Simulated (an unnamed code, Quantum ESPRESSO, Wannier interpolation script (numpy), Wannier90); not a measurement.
## Turning the moments of 2H MnSe2 monolayer

The moments of 2H MnSe2 monolayer are set along different axes. Does the Hall vector follow them, and does its size change?

Main program and level: unnamed code; PBE, plane waves, spinors with spin–orbit coupling; Wannier interpolation.

## Step 1: Starting point

The cell holds 3 atoms: 1 Mn and 2 Se. Cell: a = 3.300 Å, b = 3.300 Å, c = 16.350 Å, α = 90.0°, β = 90.0°, γ = 120.0°. own sheet built from covalent radii, 13 A of vacuum; start for a relaxation. Vacuum lies along c.

 

## Step 2: Coarse relaxation

The built sheet is only a guess, so atoms and in-plane cell are relaxed first, cheaply: no spin–orbit coupling and a coarse mesh. The height of the cell is held.

input.yaml

```yaml
crystal:
  lattice:
    - [3.29966, 0.0, 0.0]
    - [-1.64983, 2.857589, 0.0]
    - [0.0, 0.0, 16.35]
  atoms:
    - { symbol: Mn, position: [0.0, 0.0, 0.5], spin: 4.0 }
    - { symbol: Se, position: [0.33333333, 0.66666667, 0.60258482] }
    - { symbol: Se, position: [0.33333333, 0.66666667, 0.39741518] }
magnetization:
  spin_polarized: true
kpoints:
  mp_grid: { grid: [6, 6, 1] }
scf:
  occupations: { method: fermi_dirac, width: 0.05 }
  max_iter: 100
  lower_state_search: "off"
hamiltonian:
  xc: pbe
  pseudopotentials: { kind: paw, paw: { folder: soft_1 } }
relax:
  adjacent_minimum: "off"
  f_tol: 0.05
  max_steps: 40
  cell: { fix: [c, alpha, beta] }
```

Command:

```sh
> dft run input.yaml --threads 4 --pin off --max-ram 10240MiB --backend cpu --events-out ev --progress --plain --runs-dir out
```

Numbers of over 12 decimals in the logs are rounded to 6 here.

What it wrote:

```text
Engine: dft, aarch64-unknown-linux-gnu
Pseudopotentials: kind: paw
Pseudopotential: Mn, paw, valence charge 15, recommended cutoff 420 eV (normal), soft_1/Mn.paw
Pseudopotential: Se, paw, valence charge 16, recommended cutoff 420 eV (normal), soft_1/Se.paw
Functional definition: PBE
  parameter kappa = 0.804
  parameter beta = 0.066725
[...]
cell:  # Å, volume = 160.1196 Å³
    - [3.362777, 0, 0]
    - [-1.681388, 2.912250, 0]
    - [0, 0, 16.35]
  atoms:
    - { symbol: Mn, position: [3.7007434429898756e-17, 3.289549685743081e-17, 0.5] }
    - { symbol: Se, position: [0.333333, 0.666667, 0.592449] }
    - { symbol: Se, position: [0.333333, 0.666667, 0.407551] }
[key lines of the parts left out:]
SCF converged after 12 iterations
Magnetization: 2.2378 μB (24.6189 up, 22.3811 down)
Free energy (F): -14838.034124 eV
Fermi energy:    0.752427 eV
P = ⅓ Tr σ = 0.0182 GPa (0.182 kbar)
```

The job ended after 7.3 s (4 threads of Arm Neoverse V2, shared host; peak memory 0.45 GiB; 27 s of CPU time).

Step by step:

```csv
step,energy less that of the first step (eV),largest force component (eV/Å),pressure (GPa),volume (Å³)
1,0.0000,1.0855,-1.32,154.17
2,-0.1893,0.1977,-0.01,164.46
3,-0.1982,0.1104,-0.28,161.37
4,-0.2000,0.0518,-0.09,160.18
5,-0.2003,0.0047,0.01,160.12
6*,-0.2016,0.0038,0.02,160.12
```

Relaxation steps marked * repeat the geometry before them on a plane-wave basis chosen anew for their cell, so energy and pressure can jump there.

The run keeps the 12 symmetry operations that it works with, so distortions that break them were not tested.

```csv
cell as run,before,after,change
a (Å),3.300,3.363,+1.9 %
b (Å),3.300,3.363,+1.9 %
```

The atoms that moved most (Å, along periodic axes as changes of fractional coordinates times the final cell, across vacuum about the mean position):

```csv
atom,dx,dy,dz,length
Se2,0.000,0.000,-0.166,0.166
Se3,0.000,0.000,0.166,0.166
```

The relaxed structure:

```xyz
3
Lattice="3.3628 0.0000 0.0000 -1.6814 2.9122 0.0000 0.0000 0.0000 16.3500" Properties=species:S:1:pos:R:3
Mn    0.0000    0.0000    8.1750
Se    0.0000    1.9415    9.6865
Se    0.0000    1.9415    6.6635
```

## Step 3: Relaxation

A finer mesh and a tighter force limit carry the relaxation on; a new start also renews the basis for the changed cell.

input.yaml, the sections that differ from step 2:

```yaml
crystal:
  lattice:
    - [3.362776555, 0.0, 0.0]
    - [-1.6813882775, 2.9122499239, 0.0]
    - [0.0, 0.0, 16.35]
  atoms:
    - { symbol: Mn, position: [0.0, 0.0, 0.5], spin: 4.0 }
    - { symbol: Se, position: [0.3333333333, 0.6666666667, 0.5924490853] }
    - { symbol: Se, position: [0.3333333333, 0.6666666667, 0.4075509147] }
kpoints:
  mp_grid: { grid: [8, 8, 1] }
relax:
  adjacent_minimum: "off"
  f_tol: 0.01
  max_steps: 60
  cell: { fix: [c, alpha, beta] }
# magnetization, scf, hamiltonian: as in step 2
```

What it wrote:

```text
[...]
Crystal: 3 atoms, lattice volume = 160.120 Å³
Basis set: ecut = 420 eV, 3163 PW (Γ), exchange–correlation on 48×48×240 points (8 copies of the dense FFT grid, shifted against one another)
Bands: 31, of which v1, the nominal top of the filled ones, is band 24 counted from 1 (23 counted from 0)
Symmetry: 12 space group operations
[...]
P = ⅓ Tr σ = -0.0138 GPa (-0.138 kbar)
--- Relaxed structure (3 steps of the walk, 3 accepted, 1 SCFs on fresh bases) ---
[...]
cell:  # Å, volume = 159.1689 Å³
    - [3.352779, 0, 0]
    - [-1.676389, 2.903592, 0]
    - [0, 0, 16.35]
  atoms:
    - { symbol: Mn, position: [0, -2.878355989888598e-17, 0.5] }
    - { symbol: Se, position: [0.333333, 0.666667, 0.592834] }
    - { symbol: Se, position: [0.333333, 0.666667, 0.407166] }
[key lines of the parts left out:]
SCF converged after 7 iterations
Magnetization: 2.1824 μB (24.5912 up, 22.4088 down)
Free energy (F): -14838.048506 eV
Fermi energy:    0.785905 eV
```

Run time: 5.9 s. Hardware: 4 threads; peak memory 0.46 GiB; 22 s of CPU time.

The steps of the relaxation:

```csv
step,energy less that of the first step (eV),largest force component (eV/Å),pressure (GPa),volume (Å³)
1,0.0000,0.0274,-0.06,160.12
2,-0.0007,0.0282,-0.04,159.02
3,-0.0007,0.0046,-0.01,159.17
4*,-0.0006,0.0046,-0.01,159.17
```

Relaxation steps marked * repeat the geometry before them on a plane-wave basis chosen anew for their cell, so energy and pressure can jump there.

The run keeps the 12 symmetry operations that it works with, so distortions that break them were not tested.

```csv
cell as run,before,after,change
a (Å),3.363,3.353,-0.3 %
b (Å),3.363,3.353,-0.3 %
```

Final coordinates:

```cif
data_structure
_symmetry_space_group_name_H-M 'P 1'
_symmetry_Int_Tables_number 1
_cell_length_a 3.3528
_cell_length_b 3.3528
_cell_length_c 16.3500
_cell_angle_alpha 90.000
_cell_angle_beta 90.000
_cell_angle_gamma 120.000
_cell_volume 159.17
loop_
_atom_site_label
_atom_site_type_symbol
_atom_site_fract_x
_atom_site_fract_y
_atom_site_fract_z
_atom_site_occupancy
Mn1 Mn 0.00000 0.00000 0.50000 1
Se2 Se 0.33333 0.66667 0.59283 1
Se3 Se 0.33333 0.66667 0.40717 1
```

The relaxations use PAW potentials, the runs below norm-conserving ones.

## Step 4: SCF on spinors, the unnamed code

Without spin–orbit coupling the anomalous Hall conductivity of a collinear magnet vanishes, so the run uses two-component states. It also sets the energy scale for the windows of the Wannier step. With the coupling on, the direction of the moments lowers the symmetry and decides which components may be finite. A path through the zone is solved too, as a test for the model.

Starting order: parallel moments, majority spin along (0.00, 0.00, 1.00).

input.yaml

```yaml
crystal:
  lattice:
    - [3.3527789366, 0.0, 0.0]
    - [-1.6763894683, 2.9035917324, 0.0]
    - [0.0, 0.0, 16.35]
  atoms:
    - { symbol: Mn, position: [0.0, 0.0, 0.5], spin: 4.0, spin_axis: [0.0, 0.0, 1.0] }
    - { symbol: Se, position: [0.3333333333, 0.6666666667, 0.5928336473] }
    - { symbol: Se, position: [0.3333333333, 0.6666666667, 0.4071663527] }
kpoints:
  mp_grid: { grid: [7, 7, 1] }
  band_path:
    path:
      - [0.0, 0.0, 0.0]
      - [0.5, 0.0, 0.0]
      - [0.3333333333, 0.3333333333, 0.0]
      - [0.0, 0.0, 0.0]
    npoints: 15
scf:
  occupations: { method: fermi_dirac, width: 0.05 }
  n_extra_bands: 11
  max_iter: 120
  lower_state_search: "off"
hamiltonian:
  xc: pbe
  pseudopotentials: { kind: nc_fr }
magnetization:
  noncollinear: true
  spin_orbit: true
basis:
  ecutwfc: 1040.0
output:
  write_bands: true
  eigenvalues: true
checkpoint:
  write: ck
```

What it wrote:

```text
Warning: basis.ecutwfc = 1040 eV is below the records' recommended 1306.14654 eV, and the density's cutoff is lower with it unless basis.ecutrho_ratio is high enough to keep the records' density cutoff: compare with a run at a higher cutoff
[...]
Crystal: 3 atoms, lattice volume = 159.169 Å³
Basis set: ecut = 1040 eV, 12139 PW (Γ)
[...]
k-point 0: bands = [... 43 lower, -0.1379, 0.0062, 1.6373, 2.4893, 2.6109, 2.7456, 2.9356, 3.0082, ... 7 higher]
  k-point 1: bands = [... 43 lower, -0.1733, -0.1655, 1.4562, 1.5084, 1.7546, 2.1414, 2.5540, 2.7967, ... 7 higher]
  k-point 2: bands = [... 43 lower, -0.4325, -0.3971, 0.3881, 1.0874, 1.1772, 1.6272, 2.6973, 2.6975, ... 7 higher]
  k-point 11: bands = [... 43 lower, -1.0856, -0.5941, -0.4259, 0.5740, 1.4441, 1.4894, 2.2918, 2.6654, ... 7 higher]
[key lines of the parts left out:]
SCF converged after 17 iterations
Magnetization: |M| = 2.2235 μB,  M = (-0.0000, -0.0000, +2.2235) μB
Free energy (F): -9561.159658 eV
Fermi energy:    1.154049 eV
```

The job ended after 83 s (4 threads; peak memory 2.5 GiB).

Numbers from this step:

- Fermi energy: 1.154 eV
- magnetization: 2.223 μB

The run ends ferromagnetic, in the typed pattern.

The cutoff lies under the one recommended for these potentials, to save time; total energies need not be converged at it.

## Step 5: Topological invariants

The run restarts from the converged density, follows the filled states over planes of the zone, and reads parities where the symmetry of the state allows it.

input.yaml, the sections that differ from step 4:

```yaml
kpoints:
  mp_grid: { grid: [7, 7, 1] }
checkpoint:
  read: ck
output:
  topological_invariants: true
# crystal, scf, hamiltonian, magnetization, basis: as in step 4
```

What it wrote:

```text
[...]
Crystal: 3 atoms, lattice volume = 159.169 Å³
Basis set: ecut = 1040 eV, 12139 PW (Γ)
Bands: 58, of which v1, the nominal top of the filled ones, is band 47 counted from 1 (46 counted from 0)
Symmetry: 6 space group operations + 6 with time reversal
[...]
k-points: 12 of 49 (time reversal used)
[...]
smallest direct gap kept (no minimum is searched for): 1.00e-4 eV, known to 4.9e-3 eV, at k = (0.3080, 0.6920, 0.0000) in reciprocal vectors
  plane       C
  k3 = 0      –   in a cell that reaches it, or an image of one, bands 47 and 48 are not found separated: smallest gap kept 1.00e-4 eV, known to 4.9e-3 eV, at k = (0.3080, 0.6920, 0.0000) in reciprocal vectors
[key lines of the parts left out:]
Converged-ψ floor refinement (derivative, response, wavefunction or occupation consumer): ⟨swp⟩=8.7  Hψ=2784  notcnv=0
SCF converged after 4 iterations
Magnetization: |M| = 2.2235 μB,  M = (+0.0000, -0.0000, +2.2235) μB
Free energy (F): -9561.159658 eV
Fermi energy:    1.154172 eV
```

The job ended after 88 s (4 threads; peak memory 2.3 GiB; 5.5 min of CPU time).

Planes of the zone:

```csv
normal,place,result
b3,centre,bands touch or are unresolved
```

The lowest 47 bands and the next ones touch, or come too close for this mesh to tell, so no index of the whole zone is read.

## Step 6: Overlaps and projections

The dense sums are done on a tight-binding model made from this coarse mesh. The frozen window covers the Fermi energy, where the model has to be best; the outer window reaches high to give the trial orbitals states to project on.

Trial orbitals: Mn 4s, Mn 3d, Se 4s and Se 4p (28 spinor functions). The windows are counted from the Fermi energy of the run before: outer to 10.8 eV above it, frozen to 3.0 eV.

Edit input.yaml of step 5 so:

```diff
@@ -26,3 +26,12 @@
   read: ck
+  post_process_only: true
 output:
-  topological_invariants: true
+  wannier:
+    kmesh: [5, 5, 1]
+    projections:
+      - { species: Mn, l: s, shell: 4 }
+      - { species: Mn, l: d, shell: 3 }
+      - { species: Se, l: s, shell: 4 }
+      - { species: Se, l: p, shell: 4 }
+    seedname: w
+    disentanglement: { window: [-13.89, 12.01], frozen_window: [-13.89, 4.15] }
```

What it wrote:

```text
[...]
Crystal: 3 atoms, lattice volume = 159.169 Å³
Basis set: ecut = 1040 eV, 12139 PW (Γ)
Bands: 58, of which v1, the nominal top of the filled ones, is band 47 counted from 1 (46 counted from 0)
Symmetry: 6 space group operations + 6 with time reversal
[...]
k-points: 12 of 49 (time reversal used)
Projection manifold: j_resolved (fully-relativistic pseudo-atomic orbitals)
[...]
--- Band table (eV; the first three rows and the last of 12) ---
  k-point 0: bands = [... 43 lower, -0.1379, 0.0062, 1.6373, 2.4893, 2.6109, 2.7456, 2.9356, 3.0082, ... 7 higher]
  k-point 1: bands = [... 43 lower, -0.1733, -0.1655, 1.4562, 1.5084, 1.7546, 2.1414, 2.5540, 2.7967, ... 7 higher]
  k-point 2: bands = [... 43 lower, -0.4325, -0.3971, 0.3881, 1.0874, 1.1772, 1.6272, 2.6973, 2.6975, ... 7 higher]
  k-point 11: bands = [... 43 lower, -1.0856, -0.5941, -0.4259, 0.5740, 1.4441, 1.4894, 2.2918, 2.6654, ... 7 higher]
[key lines of the parts left out:]
Magnetization: |M| = 2.2235 μB,  M = (-0.0000, -0.0000, +2.2235) μB
Free energy (F): -9561.159658 eV
Fermi energy:    1.154049 eV
```

Wall time 65 s (4 threads); peak memory 1.9 GiB; 4.2 min of CPU time.

The run warns that some states missed the solver's threshold; the test on the path below shows whether that reached the model.

The run wrote the overlaps, projections and energies for the next step.

## Step 7: Berry-phase sums

The Berry curvature peaks sharply where spin–orbit coupling splits states near the Fermi energy, so the sum is repeated on finer meshes, and a temperature smooths the occupation step.

A script picks the subspace from the projections, lowers the spread by a short descent, and takes spin and orbital operators from the orthonormalised projections. Pairs of states closer than 0.02 eV are damped in the spin and orbital sums (the key broadening serves the optics alone). Meshes are rounded to multiples of the Wannier mesh, and the results are averaged over the point group, which imposes its zeros and equalities. The tops of the windows are set anew from the energies on the Wannier mesh. The cell holds 16.4 Å along the normal, vacuum included. Logs give S/cm of that cell; tables and results give the sheet's conductance, and components with a current or field along the normal have no meaning. The axis is that of the majority spin, which the programs print as a positive magnetization.

berry.in

```
seed = w
model = projections
fermi_energy = 1.15405
temperature = 100
threads = 4
electrons = 19
moments = -0.000 -0.000 2.360  0.000 -0.000 -0.095  -0.000 0.000 -0.095
meshes = 55 55 1  120 120 1  180 180 1
reduce_mesh = true
outer_window = -13.89 11.99
frozen_window = -13.89 4.15
subspace_iterations = 15
spread_steps = 150
start = atomic
broadening = 0.05
plane = -0.5 -0.5 -0.0  1 0 0  0 1 0
plane_points = 61
node_window = 0.2
node_mesh = 14
tight_binding_limit = true
bands_file = bands.tsv
path = 0 0 0  0.5 0 0  0.33333333 0.33333333 0  0 0 0
check_window = 1.5
```

Command:

```sh
> python berry.py berry.in
```

What it wrote:

```text
Wannier interpolation of Berry-phase quantities

 bands 76, functions 28, k-points 25 (5 5 1), neighbours 8
 states in the outer window: 44 to 47; frozen: 26 to 26
 subspace: Omega_I = 31.6637 A^2 after 15 iterations; least singular value of the projections 3.06e-01; spread descent 150 steps; share on the trial orbitals 0.9816
 total spread 38.7202 A^2
   n      centre (A)                     spread (A^2)
   1    0.0001    0.0061    8.1752     3.7812
   2    0.0002    0.0211    8.1751     4.2243
   3    0.0002    0.0027    8.1754     0.6703
   4   -0.0001    0.0076    8.1751     1.0026
   5   -0.0001   -0.0051    8.1750     0.6568
   6    0.0000   -0.0095    8.1750     0.8033
[...]
sums are averaged over 12 operations of the point group (6 with time reversal)
 Fermi level of the model for 19 electrons at 100 K: 1.1435 eV (-11 meV from the typed one)

 bands on the path within 1.5 eV of the Fermi level: miss against the run's own, r.m.s. 15.7 meV, largest 63 meV (522 levels)
 model ready after 4 s

 anomalous Hall conductivity at the Fermi level (S/cm)
   mesh            T = 0: yz          zx          xy    |  T: yz          zx          xy       seconds   points summed
   55   55    1          0.0         0.0       -39.1  |         0.0         0.0       -33.9       1.0      3025
  120  120    1          0.0         0.0       -32.9  |         0.0         0.0       -42.0       0.9      2725
  180  180    1          0.0         0.0       -32.9  |         0.0         0.0       -34.2       1.8      5875
 mesh 55 55 1: spin Hall z:xy x:yz y:zx       0.4       2.0       0.9; orbital     332.6    -128.8      31.4; Nernst   0.000   0.000   0.034
 mesh 120 120 1: spin Hall z:xy x:yz y:zx       0.5       1.9       0.8; orbital     331.5    -128.6      31.5; Nernst   0.000   0.000   0.100
 mesh 180 180 1: spin Hall z:xy x:yz y:zx       0.4       1.8       0.9; orbital     331.5    -128.3      31.5; Nernst   0.000   0.000   0.040
 without the off-diagonal position elements, mesh 120 120 1, at T:         0.0         0.0       -41.2
 largest part removed by the averaging on the shifted mesh 55 55 1 (noise of model and mesh): ahc 0, shc 37, ohc 16

 at the Fermi level, T = 100 K: states below 19.000, density of states 2.713 /eV a cell
 anomalous Nernst conductivity yz zx xy (A/(m K)):     0.000     0.000     0.040
 plasma energies xx yy zz (eV):    2.267    2.267    0.000
 spin moment of the model (muB):    0.000    0.000    2.261
 orbital moment about the atoms (muB):   0.0000   0.0000   0.0843
 spin Hall conductivity ((hbar/e) S/cm); rows current, columns field
   x         0.0        0.0        0.0
             0.0        0.0        1.8
             0.0       -0.9        0.0
   y         0.0        0.0       -1.8
             0.0        0.0        0.0
             0.9        0.0        0.0
   z         0.0        0.4        0.0
            -0.4        0.0        0.0
             0.0        0.0        0.0
 orbital (atom-centred) Hall conductivity ((hbar/e) S/cm); rows current, columns field
   x         0.0        0.0        0.0
             0.0        0.0     -128.3
             0.0      -31.5        0.0
   y         0.0        0.0      128.3
             0.0        0.0        0.0
            31.5        0.0        0.0
   z         0.0      331.5        0.0
          -331.5        0.0        0.0
             0.0        0.0        0.0
[...]
curvature map on 61 x 61 points: largest |Omega| x y z (A^2)       26.8       31.3     6117.3

 touching points of neighbouring bands within 0.2 eV: 0 found (0 s; the search isn't exhaustive)
    k (fractional)              lower band  E-EF (eV)  Chern number

 done after 10 s
```

It took 9.9 s on 4 threads; peak memory 0.14 GiB; 24 s of CPU time.

The model follows the run's bands within 1.5 eV of the Fermi energy to 16 meV r.m.s. and 63 meV at worst, inside the 50 and 400 meV that were set as limits.

On the meshes from coarse to fine the Hall conductance at 100 K reads -0.143, -0.177 and -0.144 e²/h. The last step changes it by about 23 %, so the sum is not converged.

On the meshes from coarse to fine the spin Hall component z:xy at 100 K reads 0.002, 0.002 and 0.002 (hbar/e) e²/h. The value is small.

T = 100 K, mesh [180, 180, 1]. Table of anomalous Hall conductivity, xy by shift of the Fermi energy, zero at the neutral filling:

```csv
shift of the Fermi energy (eV),"anomalous Hall conductivity, xy (e²/h)"
-1.50,-0.203
-1.40,0.371
-1.35,0.512
-1.25,0.533
-1.20,0.149
-1.10,-0.005
-1.00,0.019
-0.95,0.032
-0.85,0.05
-0.75,-0.038
-0.70,-0.112
-0.60,-0.038
-0.55,0.006
-0.45,0.019
-0.35,0.003
-0.30,-0.007
-0.20,-0.052
-0.10,-0.079
-0.05,-0.116
0.00,-0.144
0.05,-0.149
0.10,-0.247
0.20,-0.366
0.30,0.577
0.35,0.06
0.45,-0.299
0.55,-0.31
0.60,-0.343
0.70,-0.409
0.75,-0.445
0.85,-0.53
0.95,-0.635
1.00,-0.696
1.10,-0.847
1.20,-0.868
1.25,-0.249
1.35,-1.60
1.40,-1.13
1.50,0.528
```

T = 100 K, mesh [180, 180, 1]. The spin Hall conductivity, z:xy by shift of the Fermi energy, zero at the neutral filling:

shift of the Fermi energy (eV), spin Hall conductivity, z:xy ((hbar/e) e²/h) and a bar from the least value:
```
    -1.50      0.211 ##############
    -1.35      0.364 ###################
    -1.20      0.176 #############
    -1.05      0.011 #######
    -0.95     -0.002 #######
    -0.80     -0.003 #######
    -0.65      0.045 ########
    -0.50     -0.002 #######
    -0.35      0.007 #######
    -0.20      0.007 #######
    -0.05      0.005 #######
     0.00      0.002 #######
     0.05      0.008 #######
     0.20     -0.210 
     0.35     -0.014 ######
     0.50      0.142 ############
     0.65      0.196 #############
     0.80      0.249 ###############
     0.95      0.322 ##################
     1.05      0.370 ###################
     1.20      0.422 #####################
     1.35      0.625 ############################
     1.50      0.695 ##############################
```

(Part 1 of 2 ends here.)

[Logs and program files are shortened in this print: banners, set-up blocks, solver, clock and traceback lines can be left out without a mark of their own.]

[Logs are printed without paths, hosts, clocks, repeated set-up lines and the standing remarks that a program may print on its own settings, such as how far it seeks lower states.]

[Hosts, paths, dates, database ids (printed as entryN), source tags and the programs' standing remarks are cut or masked in the printed files.]

[Where a cell is said to come from a database of computed structures, the database is the Materials Project.]

[Lattice constants of own cells that a recipe calls measured were typed without a cited source.]

[This study's Quantum ESPRESSO runs used version 7.5.]
